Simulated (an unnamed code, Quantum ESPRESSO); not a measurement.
**CdSe (F-43m): third-order response**

Which lines does CdSe (F-43m) show in Raman and infrared spectra?

Main program and level: Quantum ESPRESSO 8.0 development, patched; DFT LDA, scalar-relativistic, plane waves, PseudoDojo norm-conserving pseudopotentials.

### Step 1. Starting point

The structure is cubic, space group F-43m (No. 216). The conventional cell has a = 6.141 Å, b = 6.141 Å, c = 6.141 Å, α = 90.00°, β = 90.00°, γ = 90.00°. Nearest to Cd lie 4 Se at 2.66 Å. Se has 4 Cd at 2.66 Å nearest. Farther neighbours and most contacts between anions are not listed.

### Step 2. A probe with smearing

A cheap run with smearing and empty bands tells whether the crystal has a gap, which decides between fixed occupations and smearing later on.

Contents of probe.in:

```
&control
   calculation = 'scf'
   prefix = 'x'
   outdir = './tmp'
   pseudo_dir = './pseudo'
   tprnfor = .true.
   tstress = .true.
   verbosity = 'high'
/
&system
   ibrav = 2
   celldm(1) = 11.60394339
   nat = 2
   ntyp = 2
   ecutwfc = 102.0
   occupations = 'smearing'
   smearing = 'gaussian'
   degauss = 0.01
/
&electrons
   conv_thr = 1.0d-07
   mixing_beta = 0.7
   electron_maxstep = 100
/
ATOMIC_SPECIES
 Cd    112.4140  Cd.upf
 Se     78.9710  Se.upf
ATOMIC_POSITIONS crystal
 Cd     0.000000000   0.000000000   0.000000000
 Se     0.750000000   0.750000000   0.750000000
K_POINTS automatic
 6 6 6 0 0 0
```

The run is started by

```sh
> OMP_NUM_THREADS=1 mpirun -n 16 pw.x -nk 16 -in probe.in > probe.out
```

What it wrote:

```text
[banners, grids, parts of the stress and lines that vanish by symmetry left out]
Program PWSCF v.8.0dev
     In Cd.upf r*V + 2Z of the local potential adds  1.5E-02 Ry bohr^3 between 6 and 10 bohr.
     Times the mean valence density, that enters the energy per atom
[...]
kinetic-energy cutoff     =     102.0000  Ry
     charge density cutoff     =     408.0000  Ry
     scf convergence threshold =      1.0E-07
[...]
Exchange-correlation= SLA-PW-NOGX-NOGC
                           (   1   4   0   0   0   0   0)
[...]
24 Sym. Ops. (no inversion) found
[...]
(     0          1          0      )
                  (     0          0          1      )
[...]
(  0.0000000  1.0000000  0.0000000 )
                  (  0.0000000  0.0000000  1.0000000 )
[...]
(     1          0         -1      )
[...]
(  0.0000000  1.0000000  0.0000000 )
[...]
(    -1          0          1      )
                  (    -1          0          0      )
[...]
(  0.0000000  0.0000000  1.0000000 )
                  (  0.0000000 -1.0000000  0.0000000 )
[...]
number of k points=    16  Gaussian smearing, width (Ry)=  0.0100
[...]
End of self-consistent calculation
[...]
the Fermi energy is     7.2069 ev
!    total energy              =    -593.01056092 Ry
[...]
convergence has been achieved in   7 iterations
[...]
atom    1 type  1   force =     0.00000000    0.00000000    0.00000000
     atom    2 type  2   force =     0.00000000    0.00000000    0.00000000
[...]
Total force =     0.000000     Total SCF correction =     0.000000
[...]
total   stress  (Ry/bohr**3)                   (kbar)     P=      -31.94
[...]
XML data file, charge density, pseudopotentials, collected wavefunctions

   JOB DONE.
```

Run time: 2.8 s. Hardware: 16 MPI ranks of Intel Xeon 6975P-C (Granite Rapids), shared host.

Read from the output:

```
volume per atom   : 28.94 Å³
pressure          : -3.194 GPa
gap on the k-mesh : 0.2681 eV
```

A gap of 0.27 eV on this mesh is too small to trust, so smearing is kept; the start stands at -3.2 GPa.

### Step 3. Relaxing the cell and atoms

The harmonic expansion starts where the forces on the atoms vanish, and stress shifts the frequencies, so cell and atoms are relaxed with tight thresholds.

Contents of relax.in:

```
&control
   calculation = 'vc-relax'
   prefix = 'x'
   outdir = './tmp'
   pseudo_dir = './pseudo'
   tprnfor = .true.
   tstress = .true.
   forc_conv_thr = 2.0d-05
   etot_conv_thr = 1.0d-07
   nstep = 40
/
&system
   ibrav = 2
   celldm(1) = 11.60394339
   nat = 2
   ntyp = 2
   ecutwfc = 102.0
   occupations = 'smearing'
   smearing = 'gaussian'
   degauss = 0.002
/
&electrons
   conv_thr = 1.0d-11
   mixing_beta = 0.7
   electron_maxstep = 100
/
&ions
/
&cell
   press_conv_thr = 0.2
/
ATOMIC_SPECIES
 Cd    112.4140  Cd.upf
 Se     78.9710  Se.upf
ATOMIC_POSITIONS crystal
 Cd     0.000000000   0.000000000   0.000000000
 Se     0.750000000   0.750000000   0.750000000
K_POINTS automatic
 12 12 12 0 0 0
```

The run is started by

```sh
> OMP_NUM_THREADS=1 mpirun -n 16 pw.x -nk 16 -in relax.in > relax.out
```

What it wrote:

```text
[banners, grids, parts of the stress and lines that vanish by symmetry left out]
[banner, memory and clock lines left out]
Program PWSCF v.8.0dev

[...]
kinetic-energy cutoff     =     102.0000  Ry
     charge density cutoff     =     408.0000  Ry
     scf convergence threshold =      1.0E-11
[...]
energy convergence thresh.=      1.0E-07
     force convergence thresh. =      2.0E-05
     press convergence thresh. =      2.0E-01
     Exchange-correlation= SLA-PW-NOGX-NOGC
                           (   1   4   0   0   0   0   0)
[...]
24 Sym. Ops. (no inversion) found
[...]
number of k points=    72  Gaussian smearing, width (Ry)=  0.0020
[...]
End of self-consistent calculation
[...]
the Fermi energy is     7.1748 ev
!    total energy              =    -593.01099494 Ry
[...]
convergence has been achieved in   9 iterations
[...]
atom    1 type  1   force =    -0.00000000    0.00000000    0.00000000
     atom    2 type  2   force =     0.00000000    0.00000000   -0.00000000
     Total force =     0.000000     Total SCF correction =     0.000000
[...]
total   stress  (Ry/bohr**3)                   (kbar)     P=      -31.87
[...]
number of bfgs steps    =   0
[...]
CELL_PARAMETERS (alat= 11.60394339)
[...]
ATOMIC_POSITIONS (crystal)
Cd               0.0000000000        0.0000000000       -0.0000000000
Se               0.7500000000        0.7500000000        0.7500000000
[...]
New effective cutoffs (rho, wfc):  411.39  103.11
[...]
End of self-consistent calculation
[...]
the Fermi energy is     7.4409 ev
!    total energy              =    -593.01220865 Ry
[...]
convergence has been achieved in   6 iterations
[...]
atom    1 type  1   force =     0.00000000    0.00000000    0.00000000
     atom    2 type  2   force =     0.00000000    0.00000000    0.00000000
     Total force =     0.000000     Total SCF correction =     0.000000
[...]
total   stress  (Ry/bohr**3)                   (kbar)     P=      -24.58
[...]
number of bfgs steps    =   1
[...]
CELL_PARAMETERS (alat= 11.60394339)
[...]
ATOMIC_POSITIONS (crystal)
Cd               0.0000000000        0.0000000000       -0.0000000000
Se               0.7500000000        0.7500000000        0.7500000000
[...]
New effective cutoffs (rho, wfc):  418.20  104.82
[...]
End of self-consistent calculation
[...]
the Fermi energy is     7.8249 ev
!    total energy              =    -593.01339274 Ry
[...]
convergence has been achieved in   9 iterations
[...]
atom    1 type  1   force =     0.00000000    0.00000000    0.00000000
     atom    2 type  2   force =     0.00000000    0.00000000   -0.00000000
     Total force =     0.000000     Total SCF correction =     0.000000
[...]
total   stress  (Ry/bohr**3)                   (kbar)     P=      -12.44
[...]
number of bfgs steps    =   2
[...]
CELL_PARAMETERS (alat= 11.60394339)
[...]
ATOMIC_POSITIONS (crystal)
[...]
New effective cutoffs (rho, wfc):  425.10  106.55
[...]
End of self-consistent calculation
[...]
the Fermi energy is     8.2189 ev
!    total energy              =    -593.01375147 Ry
[...]
convergence has been achieved in   9 iterations
[...]
atom    1 type  1   force =    -0.00000000    0.00000000   -0.00000000
     atom    2 type  2   force =     0.00000000    0.00000000   -0.00000000
     Total force =     0.000000     Total SCF correction =     0.000000
[...]
total   stress  (Ry/bohr**3)                   (kbar)     P=        1.16
[...]
number of bfgs steps    =   3
[...]
CELL_PARAMETERS (alat= 11.60394339)
[...]
ATOMIC_POSITIONS (crystal)
[...]
New effective cutoffs (rho, wfc):  424.52  106.40
[...]
End of self-consistent calculation
[...]
the Fermi energy is     8.1762 ev
!    total energy              =    -593.01375432 Ry
[...]
convergence has been achieved in   6 iterations
[...]
atom    1 type  1   force =    -0.00000000   -0.00000000   -0.00000000
     atom    2 type  2   force =     0.00000000    0.00000000    0.00000000
     Total force =     0.000000     Total SCF correction =     0.000000
[...]
total   stress  (Ry/bohr**3)                   (kbar)     P=       -0.05
[...]
number of bfgs steps    =   4
[...]
CELL_PARAMETERS (alat= 11.60394339)
[...]
ATOMIC_POSITIONS (crystal)
[...]
New effective cutoffs (rho, wfc):  424.54  106.41
[...]
End of self-consistent calculation
[...]
the Fermi energy is     8.1779 ev
!    total energy              =    -593.01375432 Ry
[...]
convergence has been achieved in   4 iterations
[...]
atom    1 type  1   force =     0.00000000    0.00000000    0.00000000
     atom    2 type  2   force =     0.00000000    0.00000000    0.00000000
     Total force =     0.000000     Total SCF correction =     0.000000
[...]
total   stress  (Ry/bohr**3)                   (kbar)     P=        0.00
[...]
bfgs converged in   6 scf cycles and   5 bfgs steps
[...]
End of BFGS Geometry Optimization
     Final enthalpy           =    -593.0137543239 Ry
     File ./tmp/x.bfgs deleted, as requested
[...]
CELL_PARAMETERS (alat= 11.60394339)
[...]
ATOMIC_POSITIONS (crystal)
Cd               0.0000000000       -0.0000000000        0.0000000000
Se               0.7500000000        0.7500000000        0.7500000000
[...]
Final scf calculation at the relaxed structure.
[...]
kinetic-energy cutoff     =     102.0000  Ry
     charge density cutoff     =     408.0000  Ry
     scf convergence threshold =      1.0E-13
[...]
press convergence thresh. =      2.0E-01
     Exchange-correlation= SLA-PW-NOGX-NOGC
                           (   1   4   0   0   0   0   0)
[...]
24 Sym. Ops. (no inversion) found
[...]
number of k points=    72  Gaussian smearing, width (Ry)=  0.0020
[...]
End of self-consistent calculation
[...]
the Fermi energy is     8.1779 ev
!    total energy              =    -593.01371004 Ry
[...]
convergence has been achieved in  11 iterations
[...]
atom    1 type  1   force =     0.00000000   -0.00000000   -0.00000000
     atom    2 type  2   force =    -0.00000000    0.00000000    0.00000000
     Total force =     0.000000     Total SCF correction =     0.000000
[...]
total   stress  (Ry/bohr**3)                   (kbar)     P=       -0.33
[...]
XML data file, charge density, pseudopotentials, collected wavefunctions
```

It took 49 s on 16 MPI ranks.

Step by step:

```
step  energy less that of the first step (eV)  largest force (eV/Å)  pressure (GPa)  volume (Å³)
   1                                   0.0000                0.0000           -3.19        57.88
   2                                  -0.0165                0.0000           -2.46        56.95
   3                                  -0.0326                0.0000           -1.24        55.56
   4                                  -0.0375                0.0000            0.12        54.22
   5                                  -0.0375                0.0000           -0.01        54.33
   6                                  -0.0375                0.0000            0.00        54.32
   7                                  -0.0369                0.0000           -0.03        54.32
```

```
conventional cell, symmetrised  before  after  change
                         a (Å)   6.141  6.012  -2.1 %
                         b (Å)   6.141  6.012  -2.1 %
                         c (Å)   6.141  6.012  -2.1 %
              volume (Å³/atom)   28.94  27.16  -6.2 %
```

The relaxed structure:

```
CELL_PARAMETERS angstrom
-3.00598 0.00000 3.00598
0.00000 3.00598 3.00598
-3.00598 3.00598 0.00000
ATOMIC_POSITIONS crystal
Cd 0.00000 0.00000 0.00000
Se 0.75000 0.75000 0.75000
```

The last row of the table of steps is pw.x's closing run on a basis chosen anew for the final cell, so its energy can jump.

Read from the output:

* volume per atom: 27.16 Å³
* pressure: -0.033 GPa
* gap on the k-mesh: 0.3979 eV

The volume changes by -6.2 % from the cell with which this run began.

### Step 4. Ground state

The response is built on this ground state, so it is converged far tighter than an energy would need. Smearing stays on, as the first look found no gap above 0.3 eV.

Contents of scf.in:

```
&control
   calculation = 'scf'
   prefix = 'x'
   outdir = './tmp'
   pseudo_dir = './pseudo'
   tprnfor = .true.
   tstress = .true.
/
&system
   ibrav = 2
   celldm(1) = 11.36094347
   nat = 2
   ntyp = 2
   ecutwfc = 102.0
   occupations = 'smearing'
   smearing = 'gaussian'
   degauss = 0.002
/
&electrons
   conv_thr = 1.0d-12
   mixing_beta = 0.7
   electron_maxstep = 100
/
ATOMIC_SPECIES
 Cd    112.4140  Cd.upf
 Se     78.9710  Se.upf
ATOMIC_POSITIONS crystal
 Cd     0.000000000   0.000000000   0.000000000
 Se     0.750000000   0.750000000   0.750000000
K_POINTS automatic
 12 12 12 0 0 0
```

The run is started by

```sh
> OMP_NUM_THREADS=1 mpirun -n 16 pw.x -nk 16 -in scf.in > scf.out
```

What it wrote:

```text
[banners, grids, parts of the stress and lines that vanish by symmetry left out]
[banner, memory and clock lines left out]
Program PWSCF v.8.0dev

[...]
kinetic-energy cutoff     =     102.0000  Ry
     charge density cutoff     =     408.0000  Ry
     scf convergence threshold =      1.0E-12
[...]
Exchange-correlation= SLA-PW-NOGX-NOGC
                           (   1   4   0   0   0   0   0)
[...]
24 Sym. Ops. (no inversion) found
[...]
number of k points=    72  Gaussian smearing, width (Ry)=  0.0020
[...]
End of self-consistent calculation
[...]
the Fermi energy is     8.1779 ev
!    total energy              =    -593.01371004 Ry
[...]
convergence has been achieved in  10 iterations
[...]
atom    1 type  1   force =     0.00000000    0.00000000   -0.00000000
     atom    2 type  2   force =     0.00000000    0.00000000    0.00000000
     Total force =     0.000000     Total SCF correction =     0.000000
[...]
total   stress  (Ry/bohr**3)                   (kbar)     P=       -0.33
[...]
XML data file, charge density, pseudopotentials, collected wavefunctions
```

It took 9.8 s on 16 MPI ranks.

The cell stands at -0.033 GPa, close enough for phonons.

### Step 5. Self-consistent run for the response

The smeared run left no partial occupations, so the cell has a gap; with fixed occupations the field response becomes possible.

Edit scf.in of step 4 so:

```diff
@@ -14,5 +14,4 @@
    ecutwfc = 102.0
-   occupations = 'smearing'
-   smearing = 'gaussian'
-   degauss = 0.002
+   occupations = 'fixed'
+   nbnd = 20
 /
```

What it wrote:

```text
[banners, grids, parts of the stress and lines that vanish by symmetry left out]
[banner, memory and clock lines left out]
Program PWSCF v.8.0dev

[...]
kinetic-energy cutoff     =     102.0000  Ry
     charge density cutoff     =     408.0000  Ry
     scf convergence threshold =      1.0E-12
[...]
Exchange-correlation= SLA-PW-NOGX-NOGC
                           (   1   4   0   0   0   0   0)
[...]
24 Sym. Ops. (no inversion) found
[...]
number of k points=    72
[...]
End of self-consistent calculation
[...]
highest occupied, lowest unoccupied level (ev):     7.9817    8.3796
!    total energy              =    -593.01371004 Ry
[...]
convergence has been achieved in  11 iterations
[...]
atom    1 type  1   force =     0.00000000    0.00000000    0.00000000
     atom    2 type  2   force =     0.00000000    0.00000000    0.00000000
     Total force =     0.000000     Total SCF correction =     0.000000
[...]
total   stress  (Ry/bohr**3)                   (kbar)     P=       -0.33
[...]
XML data file, charge density, pseudopotentials, collected wavefunctions
```

Run time: 9.8 s. Hardware: 16 MPI ranks.

(Part 1 of 3 ends here.)

[Host names and launcher messages were left out of these logs when they were recorded.]

[Logs are printed without paths, hosts, clocks, repeated set-up lines and the standing remarks that a program may print on its own settings, such as how far it seeks lower states.]

[Hosts, paths, dates, database ids (printed as entryN), source tags and the programs' standing remarks are cut or masked in the printed files.]
